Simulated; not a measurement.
# SiCl3 (built on the sites of a database entry of SnI3): following an unstable mode

Aim: this structure of SiCl3 (built on the sites of a database entry of SnI3) is to be tested for unstable modes, and one is followed downhill.

Calculated with an electronic-structure code; DFT PBE, scalar-relativistic, plane waves, norm-conserving pseudopotentials.

Report form: the programs' logs are mostly left out.

The structure was built from a prototype and need not be the compound's stable phase.

**1. Set-up**

The structure is cubic, space group Pm-3m (No. 221). Conventional cell: a = 4.735 Å, b = 4.735 Å, c = 4.735 Å, α = 90.00°, β = 90.00°, γ = 90.00°. Nearest to Si lie 6 Cl at 2.37 Å. Nearest to Cl lie 2 Si at 2.37 Å. Farther neighbours and most contacts between anions are not listed.

**2. Response at finite wavevector**

The cell comes from relaxations at this level that are not shown. Stability and thermal properties need the whole zone. Linear response on a 2×2×2 q mesh gives force constants as far as a supercell of that size would.

input.yaml reads:

```yaml
crystal:
  lattice:
    - [4.7349396865, 0.0, 0.0]
    - [0.0, 4.7349396865, 0.0]
    - [0.0, 0.0, 4.7349396865]
  atoms:
    - { symbol: Si, position: [0.0, 0.0, 0.0] }
    - { symbol: Cl, position: [0.5, 0.0, 0.0] }
    - { symbol: Cl, position: [0.0, 0.0, 0.5] }
    - { symbol: Cl, position: [0.0, 0.5, 0.0] }
kpoints:
  mp_grid: { grid: [10, 10, 10] }
hamiltonian:
  xc: pbe
  pseudopotentials: { kind: nc }
scf:
  occupations: { method: methfessel_paxton, width: 0.2 }
output:
  eigenvalues: true
phonons:
  method: dfpt
  qmesh: [2, 2, 2]
  temperatures: { t_max: 1000, t_step: 50 }
  qpath:
    path:
      - [[0.0, 0.0, 0.0], [0.0, 0.5, 0.0], [0.5, 0.5, 0.0], [0.0, 0.0, 0.0], [0.5, 0.5, 0.5], [0.0, 0.5, 0.0]]
      - [[0.5, 0.5, 0.5], [0.5, 0.5, 0.0]]
    npoints: 10
```

The run is started by

```sh
$ dft run input.yaml --threads 4 --pin off --max-ram 14336MiB --backend cpu --events-out ev --progress --plain --runs-dir out
```

Run time: 4.6 min. Hardware: 4 threads of Arm Neoverse V1, shared host; peak memory 2.2 GiB.

This step gave:

| Item | Value |
| --- | --- |
| volume per atom | 26.54 Å³ |
| gap on the k-mesh | 0 eV |
| sum-rule residual before enforcement | 4.29e-5 eV/Å² |
| lowest frequency on the path | -258.2 cm⁻¹ |
| point group | m-3m |
| highest frequency on the path or at a solved wavevector | 327.3 cm⁻¹ |
| highest optical mode at the zone centre (no LO-TO term) | 188.4 cm⁻¹ |
| lowest optical zone-centre mode | -258.2 cm⁻¹ |
| lowest mode on the q mesh (acoustic modes at Γ apart) | -258.2 cm⁻¹ |

Frequencies (cm⁻¹) solved at each irreducible wavevector; negative means imaginary. Frequencies by wavevector, by row:

```
q in reciprocal lattice units  star  mode 1  mode 2  mode 3  mode 4  mode 10  mode 11  mode 12
                        0 0 0     1  -258.2  -258.2  -258.2       0    188.4    188.4    188.4
                     0 0 -0.5     3  -252.6  -252.6    63.1    63.7    176.8    176.8    300.4
                  0 -0.5 -0.5     3  -247.3   -48.1      43    96.9    162.3    318.7    318.7
               -0.5 -0.5 -0.5     1  -241.3   -49.7   -49.7   -49.7    327.3    327.3    327.3
```

Interpolated from a 2×2×2 q mesh. Phonon branches along the path, in cm⁻¹:

```
    point  branch 1  branch 2  branch 3  branch 4  branch 9  branch 10  branch 11  branch 12
        Γ      -258      -258      -258         0        89        188        188        188
  halfway      -255      -255      -121        48       135        183        183        201
        X      -253      -253        63        64       128        177        177        300
  halfway      -250      -119        24        84       132        170        213        310
        M      -247       -48        43        97       142        162        319        319
  halfway      -253      -127      -111        58       139        177        202        210
        Γ      -258      -258      -258         0        89        188        188        188
  halfway      -158      -103      -103        50       137        200        217        217
        R      -241       -50       -50       -50       131        327        327        327
  halfway      -171       -92        14        49       132        212        224        316
        X      -253      -253        63        64       128        177        177        300
jump to R      -241       -50       -50       -50       131        327        327        327
  halfway      -197       -49        40        40       136        224        323        323
        M      -247       -48        43        97       142        162        319        319
```

Symmetry leaves 4 wavevectors to solve. The lowest mode among them, the acoustic zeros apart, lies at Γ and is imaginary, 258.2i cm⁻¹, so the energy falls along it.

**3. The mode frozen in, largest atomic shift 0 Å**

The mode followed lies at Γ with frequency 258.2i cm⁻¹ and is 3-fold degenerate, the softest among the wavevectors solved. At small amplitude the distorted cell has space group no. 38 by a symmetry search on the positions. The undistorted cell that holds it gives the zero of energy on the same k mesh.

input.yaml, the sections that differ from step 2:

```yaml
output:
  forces: true
  stress: true
  eigenvalues: true
# crystal, kpoints, hamiltonian, scf: as in step 2
# phonons: removed
```

Wall time 3.3 s (4 threads); peak memory 0.54 GiB; 13 s of CPU time.

This run has no spin polarisation although its electron count is odd.

Numbers from this step:

- pressure: 0.006681 GPa
- energy from the undistorted cell: 0 meV/atom

**4. The mode frozen in, largest atomic shift 0.32 Å**

The atoms are moved along the unstable eigenvector, the largest shift by 0.32 Å, with the cell fixed.

input.yaml, the sections that differ from step 3:

```yaml
crystal:
  lattice:
    - [4.7349396865, 0.0, 0.0]
    - [0.0, 4.7349396865, 0.0]
    - [0.0, 0.0, 4.7349396865]
  atoms:
    - { symbol: Si, position: [0.0, -0.0477881842, -0.0477881842] }
    - { symbol: Cl, position: [0.5, 0.0084192346, 0.0084192346] }
    - { symbol: Cl, position: [0.0, 0.0084192346, 0.521021366] }
    - { symbol: Cl, position: [0.0, 0.521021366, 0.0084192346] }
# kpoints, hamiltonian, scf, output: as in step 3
```

Elapsed: 18 s, on 4 threads; peak memory 0.81 GiB; 73 s of CPU time.

This step gave:

```yaml
pressure: 3.631 GPa
energy_from_the_undistorted_cell: -52.77 meV/atom
```

The energy, extrapolated to zero smearing, is -52.77 meV/atom against the undistorted cell.

The run ends at a pressure of 3.63 GPa, with forces up to 0.60 eV/Å.

**5. Energy along the mode, all amplitudes (two of the runs are shown above)**

An imaginary frequency means negative curvature, so the energy should fall and then rise again as anharmonic terms take over.

This step gave:

```
depth at the lowest point sampled  : 52.77 meV/atom
largest atomic shift at that point : 0.32 Å
```

The energy from the parent by largest atomic shift:

```
largest atomic shift (Å)  energy from the parent (meV/atom)
                   0.000                                  0
                   0.040                              -1.80
                   0.080                              -7.01
                   0.140                              -19.8
                   0.220                              -40.3
                   0.320                              -52.8
                   0.450                               2.53
                   0.600                                253
```

Displacement at unit largest shift by atom:

```
atom  x (Å)   y (Å)   z (Å)   size
 Si1  0.000  -0.707  -0.707  1.000
 Cl2  0.000   0.125   0.125  0.177
 Cl3  0.000   0.125   0.311  0.335
 Cl4  0.000   0.311   0.125  0.335
```

The lowest of the steps tried is at 0.32 Å, 52.8 meV/atom below the parent; the bottom of the well need not coincide with a step.

**6. Relaxing from the distorted cell**

Starting from the lowest point found, all atoms and the cell are let go, so that strain and other modes of the same symmetry can join in.

input.yaml, as its differences from that of step 4:

```diff
@@ -21 +21,6 @@
   eigenvalues: true
+relax:
+  adjacent_minimum: "off"
+  f_tol: 0.002
+  max_steps: 120
+  cell: { stress_tol: 0.03 }
```

It took 24 min on 4 threads; peak memory 1.3 GiB.

Step by step (22 of 45):

```
step  energy less that of the first step (eV)  largest force component (eV/Å)  pressure (GPa)  volume (Å³)
   1                                   0.0000                          0.5274            3.63       106.16
   3                                  -0.4634                          0.3394            0.22       118.96
   5                                  -0.7083                          0.1105            0.87       130.48
   7                                  -0.7517                          0.0176           -0.05       146.44
   9                                  -0.7519                          0.0140            0.00       146.16
 11*                                  -0.8046                          0.0014            0.31       146.10
  14                                  -0.8311                          0.0101            0.04       169.39
  16                                  -0.8308                          0.0085           -0.01       172.31
 18*                                  -0.8371                          0.0008            0.02       172.54
  20                                  -0.8373                          0.0065            0.01       179.70
  22                                  -0.8372                          0.0006            0.00       180.63
  24                                  -0.8372                          0.0052           -0.01       181.34
  26                                  -0.8373                          0.0031           -0.02       181.60
  28                                  -0.8378                          0.0124            0.01       178.39
  30                                  -0.8383                          0.0037            0.01       174.77
  32                                  -0.8386                          0.0674            0.09       170.79
  35                                  -0.8389                          0.0331            0.05       169.54
  37                                  -0.8390                          0.0051            0.01       169.52
 39*                                  -0.8410                          0.0005            0.02       169.68
  41                                  -0.8418                          0.0165           -0.01       168.10
  43                                  -0.8421                          0.0021            0.00       171.57
 45*                                  -0.8426                          0.0008            0.00       171.66
```

Relaxation steps marked * repeat the geometry before them on a plane-wave basis chosen anew for their cell, so energy and pressure can jump there. Other such steps can lie between the rows shown. Relaxation steps 32, 35 were tried and not accepted.

The run keeps the 4 symmetry operations that it works with, so distortions that break them were not tested.

```
     cell as run  before  after   change
           a (Å)   4.735  4.294   -9.3 %
           b (Å)   4.735  6.507  +37.4 %
           c (Å)   4.735  6.507  +37.4 %
           α (°)   90.00  70.78  -21.4 %
volume (Å³/atom)   26.54  42.92  +61.7 %
```

The atoms that moved most (Å, as changes of fractional coordinates times the final cell):

```
atom     dx      dy      dz  length
 Si1  0.000  -0.324  -0.324   0.458
 Cl3  0.000   0.098   0.338   0.352
 Cl4  0.000   0.338   0.098   0.352
 Cl2  0.000  -0.113  -0.113   0.160
```

This step gave:

```yaml
pressure: 0.003980 GPa
volume_per_atom: 42.92 Å³
```

The distorted start has space group Amm2; the relaxation ends in Amm2.

**7. The new phase in its own primitive cell**

The relaxed structure is symmetrised, reduced to its primitive cell and relaxed tightly, as its phonons need.

input.yaml, the sections that differ from step 6:

```yaml
crystal:
  lattice:
    - [4.293869343, 0.0, 0.0]
    - [0.0, 3.7682554484, 5.3045683308]
    - [0.0, -3.7682554484, 5.3045683308]
  atoms:
    - { symbol: Si, position: [0.0, 0.9090701713, 0.9090701713] }
    - { symbol: Cl, position: [0.5, 0.9933794853, 0.9933794853] }
    - { symbol: Cl, position: [0.0, 0.0149800094, 0.5726419849] }
    - { symbol: Cl, position: [0.0, 0.5726419849, 0.0149800094] }
kpoints:
  mp_grid: { grid: [10, 8, 8] }
relax:
  adjacent_minimum: "off"
  f_tol: 0.001
  max_steps: 60
  cell: { stress_tol: 0.01 }
# hamiltonian, scf, output: as in step 6
```

The job ended after 3.7 min (4 threads; peak memory 1 GiB).

The steps of the relaxation:

```
step  energy less that of the first step (eV)  largest force component (eV/Å)  pressure (GPa)  volume (Å³)
   1                                   0.0000                          0.0008            0.00       171.66
   2                                   0.0000                          0.0002            0.00       171.71
   3                                   0.0000                          0.0046           -0.01       173.03
   4                                   0.0000                          0.0018            0.00       173.09
   5                                   0.0000                          0.0006            0.00       173.07
   6                                   0.0000                          0.0042            0.00       172.95
   7                                   0.0000                          0.0040            0.00       172.79
   8                                   0.0000                          0.0015            0.00       172.69
   9                                   0.0000                          0.0002            0.00       172.68
 10*                                  -0.0001                          0.0002            0.00       172.68
```

Relaxation steps marked * repeat the geometry before them on a plane-wave basis chosen anew for their cell, so energy and pressure can jump there.

Forces are held to the 4 operations that the run works with; a distortion that breaks them can't arise in this run.

```
conventional cell, symmetrised  before   after  change
                         a (Å)   4.294   4.294  -0.0 %
                         b (Å)   7.537   7.492  -0.6 %
                         c (Å)  10.609  10.736  +1.2 %
              volume (Å³/atom)   42.92   43.17  +0.6 %
```

The atoms that moved most (Å, as changes of fractional coordinates times the final cell):

```
atom     dx      dy      dz  length
 Cl2  0.000   0.000  -0.015   0.015
 Cl3  0.000   0.010   0.010   0.014
 Cl4  0.000  -0.010   0.010   0.014
```

Final coordinates:

```cif
data_structure
_symmetry_space_group_name_H-M 'P 1'
_symmetry_Int_Tables_number 1
_cell_length_a 4.2936
_cell_length_b 6.5458
_cell_length_c 6.5458
_cell_angle_alpha 69.821
_cell_angle_beta 90.000
_cell_angle_gamma 90.000
_cell_volume 172.68
loop_
_atom_site_label
_atom_site_type_symbol
_atom_site_fract_x
_atom_site_fract_y
_atom_site_fract_z
_atom_site_occupancy
Si1 Si 0.00000 0.90864 0.90864 1
Cl2 Cl 0.50000 0.99200 0.99200 1
Cl3 Cl 0.00000 0.01717 0.57226 1
Cl4 Cl 0.00000 0.57226 0.01717 1
```

This step gave:

* pressure: 7.25e-4 GPa
* volume per atom: 43.17 Å³

The largest force component left is 0.21 meV/Å and the pressure is 0.001 GPa, within the tolerances set. The cell now holds 43.17 Å³/atom.

**8. Modes of the new phase, k-mesh 10×8×8**

A relaxed structure may still be a saddle point, so its zone-centre modes are computed. No field response is asked, since the mesh shows no gap.

input.yaml, the sections that differ from step 7:

```yaml
crystal:
  lattice:
    - [4.2936288106, 0.0, 0.0]
    - [0.0, 3.7461488107, 5.367841512]
    - [0.0, -3.7461488107, 5.367841512]
  atoms:
    - { symbol: Si, position: [0.0, 0.9086389754, 0.9086389754] }
    - { symbol: Cl, position: [0.5, 0.9920012126, 0.9920012126] }
    - { symbol: Cl, position: [0.0, 0.0171693149, 0.572262148] }
    - { symbol: Cl, position: [0.0, 0.572262148, 0.0171693149] }
output:
  eigenvalues: true
phonons:
  method: dfpt
# kpoints, hamiltonian, scf: as in step 7
# relax: removed
```

Wall time 4.4 min (4 threads); peak memory 4.8 GiB.

This step gave:

```yaml
sum_rule_residual_before_enforcement: 5.84e-5 eV/Å²
point_group: mm2
highest_optical_mode_at_the_zone_centre_no_lo_to_term: 537.1 cm⁻¹
lowest_optical_zone_centre_mode: -8.72 cm⁻¹
```

Patterns of degenerate modes are one choice out of their space. Modes at Γ, with each element's share of the kinetic energy (negative means imaginary):

```
mode  frequency (cm⁻¹)  symmetry  Si %  Cl %
   1              -8.7        B2     1    99
   2               0.0  acoustic    21    79
   3               0.0  acoustic    21    79
   4               0.0  acoustic    21    79
   5              87.2        A2     0   100
   6             123.0        B1     1    99
   7             152.2        A1     3    97
   8             186.2        B1    78    22
   9             192.7        B2    12    88
  10             260.9        A1    15    85
  11             511.1        A1    61    39
  12             537.1        B2    66    34
```

Displacements in mode 5 (87.2 cm⁻¹), the largest set to 1:
```
Si1  0.00  0.00  0.00
Cl2  0.00  0.00  0.00
Cl3 -1.00  0.00  0.00
Cl4  1.00  0.00  0.00
```

Displacements in mode 9 (192.7 cm⁻¹), the largest set to 1:
```
Si1  0.00 -0.53  0.00
Cl2  0.00  1.00  0.00
Cl3  0.00 -0.29  0.48
Cl4  0.00 -0.29 -0.48
```

Before it was imposed, the acoustic sum rule was missed by 5.8e-5 eV/Å². Small misses are needed for a sound result but don't prove that mesh and cutoff are converged. The lowest optical mode is slightly imaginary, 8.7i cm⁻¹, too near zero to call.

**9. Results**

```yaml
unstable_mode_of_the_parent: q = (0, 0, 0), 258i cm⁻¹
depth_at_the_lowest_point_sampled: 52.8 meV/atom
largest_atomic_shift_at_that_point: 0.32 Å
space_group_reached_within_0p01_a: Amm2
energy_gained_over_the_parent_first_relaxation_on_the_mesh_of_the_frozen_mode: 263 meV/atom
volume_per_atom_phase_reached: 43.2 Å³
lowest_optical_zone_centre_mode_phase_reached: -8.7 cm⁻¹
highest_optical_mode_at_the_zone_centre_no_lo_to_term_phase_reached: 537 cm⁻¹
```

**Reading.** Along this mode the structure falls into Amm2, 263 meV/atom below the parent. At the parent's cell the well is 52.77 meV/atom deep on the steps tried, with its lowest point at a shift of 0.32 Å. Relaxing atoms and cell changes the gain by +210.68 meV/atom against the lowest step (energies at zero smearing). Most of the total comes from this relaxation. The lowest mode at the zone centre of the new cell, 8.7i cm⁻¹, is too near zero to call. Of the 5 patterns followed to their end from this parent, this one reaches the lowest energy. Each path keeps the symmetry of its pattern, so a lower phase may lie along a pattern not tried. With no gap, or one that is small against the smearing, the frequencies hang on the k mesh and the smearing, most of all near Kohn anomalies. The phonon runs are without spin polarisation, although the cell has an odd electron count. An optical mode within 15 cm⁻¹ of zero is at the mercy of small errors in the force constants, and even its sign is uncertain. A phonon run warned that its eigensolver left some bands unconverged in a pass. The starting cell was built on a prototype and not taken from a measurement, so the phase need not exist.

[Logs are printed without paths, hosts, clocks, repeated set-up lines and the standing remarks that a program may print on its own settings, such as how far it seeks lower states.]

[Hosts, paths, dates, database ids (printed as entryN), source tags and the programs' standing remarks are cut or masked in the printed files.]
